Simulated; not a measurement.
```
! title: Simulated STM of Pd(110)-(1x2)-Co surface alloy
! method: plane-wave DFT, PBE, built-in PAW; Tersoff-Hamann images (and 3 further levels or steps)
! program: unnamed code
! settings of one run: cutoff 420 eV, 8×22×1 k-mesh, Fermi-Dirac occupations, smearing width 0.05 eV, collinear spin, surface Pd(110)-(1x2)-Co surface alloy, biases (-0.3, -1, -2, 0.3, 1, 2) V, heights (2.5, 4) Å, PAW set soft 2, starting moments 0 0 0 0 0 0 0 0 0 2 μB
! cost: 6 runs, 24 min in all on 8 threads of Arm Neoverse V2, shared host (the runs of this entry)
! notes: The run is spin-polarised, with a total moment of 5.33 μB a cell (absolute 5.67). The program’s warnings: xc potential rough in thin density. The in-plane cell was held at the value typed in, not relaxed. Spin-orbit coupling is left out, which matters for the bands of elements this heavy.
! work function: 4.45 eV
! filled states, sample bias -0.3 V, setpoint the mean density at 2.5 Å: corrugation 0.79 Å, highest over Pd
! filled states, sample bias -0.3 V, setpoint the mean density at 4 Å: corrugation 0.40 Å, highest over Pd
! filled states, sample bias -1 V, setpoint the mean density at 2.5 Å: corrugation 0.66 Å, highest over Pd
! filled states, sample bias -1 V, setpoint the mean density at 4 Å: corrugation 0.37 Å, highest over Pd
! filled states, sample bias -2 V, setpoint the mean density at 2.5 Å: corrugation 0.57 Å, highest over Pd
! filled states, sample bias -2 V, setpoint the mean density at 4 Å: corrugation 0.32 Å, highest over Pd
! empty states, sample bias +0.3 V, setpoint the mean density at 2.5 Å: corrugation 0.65 Å, highest over Pd
! empty states, sample bias +0.3 V, setpoint the mean density at 4 Å: corrugation 0.24 Å, highest over Pd
! empty states, sample bias +1 V, setpoint the mean density at 2.5 Å: corrugation 0.54 Å, highest over Pd
! empty states, sample bias +1 V, setpoint the mean density at 4 Å: corrugation 0.24 Å, highest over Pd
! empty states, sample bias +2 V, setpoint the mean density at 2.5 Å: corrugation 0.52 Å, highest over Pd
! empty states, sample bias +2 V, setpoint the mean density at 4 Å: corrugation 0.26 Å, highest over Pd
CELL_PARAMETERS angstrom
7.78000 0.00000 0.00000
0.00000 2.75065 0.00000
0.00000 0.00000 22.80129
ATOMIC_POSITIONS crystal
Pd 0.00000 0.00000 0.37279
Pd 0.50000 0.00000 0.37279
Pd 0.25000 0.50000 0.43310
Pd 0.75000 0.50000 0.43310
Pd 0.00000 0.00000 0.49583
Pd 0.50000 0.00000 0.49385
Pd 0.25834 0.50000 0.56215
Pd 0.74166 0.50000 0.56215
Pd 0.00000 0.00000 0.61537
Co 0.50000 0.00000 0.60446
```

[Logs are printed without paths, hosts, clocks, repeated set-up lines and the standing remarks that a program may print on its own settings, such as how far it seeks lower states.]

[Hosts, paths, dates, database ids (printed as entryN), source tags and the programs' standing remarks are cut or masked in the printed files.]
